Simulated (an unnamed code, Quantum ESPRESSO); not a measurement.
# How much vacuum between periodic slabs? 12 systems

How wide must the gap between images be before the potential in its middle is the vacuum level?

**Method.** Quantum ESPRESSO 7.5, PBE; structures as built, not relaxed; periodic boundaries. The level is the vacuum level over the Fermi level, or over the highest filled level of the mesh where there is a gap. The pseudopotential set stands with each system; sheets are single layers. Cells with 24 down to 8 Å between the outer atoms of neighbouring images; the level is read mid-gap.

The runs side by side:

| system | level at 24 Å (eV) | narrowest settled gap (Å) | error at the narrowest gap run (meV) | CPU time there over the widest's |
| --- | --- | --- | --- | --- |
| Re(0001), 4 layers [SSSP] | 5.10 | 8 | +6 | 0.39 |
| Ta(100), 5 layers [GBRV] | 3.97 | 10 | +51 | 0.38 |
| Ti(0001), 4 layers [GBRV] | 4.43 | 10 | +21 | 0.44 |
| V(100), 5 layers [SG15] | 3.83 | 8 | +11 | 0.38 |
| Zr(0001), 4 layers [GBRV] | 4.17 | 8 | −1 | 0.35 |
| 1T-CaF2 [GBRV] | 8.73 | 8 | 0 | 0.26 |
| 1T-CaI2 [SG15] | 6.76 | 8 | −7 | 0.37 |
| 1T-CdBr2 [SPMS] | 6.75 | 8 | −2 | 0.28 |
| 1T-GeI2 [GBRV] | 4.37 | 8 | +12 | 0.35 |
| 1T-GeS2 [SG15] | 5.83 | 8 | −7 | 0.27 |
| 1T-MgF2 [SPMS] | 9.59 | 8 | −1 | 0.23 |
| 1T-NiS2 [GBRV] | 5.56 | 8 | −15 | 0.27 |

**Reading.** Within 20 meV, the gap can shrink to 8 Å for 10 systems, and to no less than 10 Å for Ta(100) and Ti(0001). At the narrowest gap the level lies over 3 meV lower in 3 systems and as much higher in 5.

Caveats: Unrelaxed model sheets can be far from their real structures. Errors of a few meV are within the SCF slack. Slabs with a dipole would need a correction besides. CPU times come from shared hosts of several kinds and are rough. Magnetic sheets, graphene and its kin, series that mix a Fermi level with a valence top, and 2H sheets in mesh series are left out of these tables, since their level hangs on where the mesh or the smearing puts the zero.

Measured cost of this study's runs, whether or not they are used above (PBE), on shared hosts:

| program | run | formula | atoms | k-mesh | cutoff | hardware | runs | wall time |
| --- | --- | --- | --- | --- | --- | --- | --- | --- |
| Quantum ESPRESSO's pw.x | SCF | various | 3 to 4 | 6×6×1 to 12×12×1 | 45 Ry to 60 Ry | 4 MPI ranks of Arm Neoverse V2 | 24 | 6.2 to 55 s each |
| Quantum ESPRESSO's pp.x | post-processing | various | 3 to 4 | – | – | 4 MPI ranks of Arm Neoverse V2 | 24 | 0.64 to 1.3 s each |
| Quantum ESPRESSO's pw.x | SCF | Ta | 5 | 8×8×1 | 40 Ry | 4 MPI ranks of Intel Xeon 6975P-C (Granite Rapids) | 6 | 23 to 60 s each |
| Quantum ESPRESSO's pp.x | post-processing | Ta | 5 | – | – | 4 MPI ranks of Intel Xeon 6975P-C (Granite Rapids) | 6 | 1.1 to 1.6 s each |
| Quantum ESPRESSO's pw.x | SCF | various | 3 to 4 | 12×12×1 | 40 Ry to 60 Ry | 4 MPI ranks of Arm Neoverse V1 | 24 | 8.2 to 67 s each |
| Quantum ESPRESSO's pp.x | post-processing | various | 3 to 4 | – | – | 4 MPI ranks of Arm Neoverse V1 | 24 | 0.68 to 0.96 s each |
| Quantum ESPRESSO's pw.x | SCF | V; NiS2 | 3 to 5 | 8×8×1 to 12×12×1 | 40 Ry to 60 Ry | 4 MPI ranks of Arm Neoverse N1 | 12 | 16 s to 5 min each |
| Quantum ESPRESSO's pp.x | post-processing | V; NiS2 | 3 to 5 | – | – | 4 MPI ranks of Arm Neoverse N1 | 12 | 0.74 to 1.6 s each |
| Quantum ESPRESSO's pw.x | SCF | GeI2 | 3 | 6×6×1 | 40 Ry | 4 MPI ranks of AMD EPYC 9R45 (Zen 5) | 6 | 3.5 to 9.8 s each |
| Quantum ESPRESSO's pp.x | post-processing | GeI2 | 3 | – | – | 4 MPI ranks of AMD EPYC 9R45 (Zen 5) | 6 | 1.1 to 1.4 s each |

Each time is that of one step. Some steps read the files of earlier runs, which need not all be listed here.
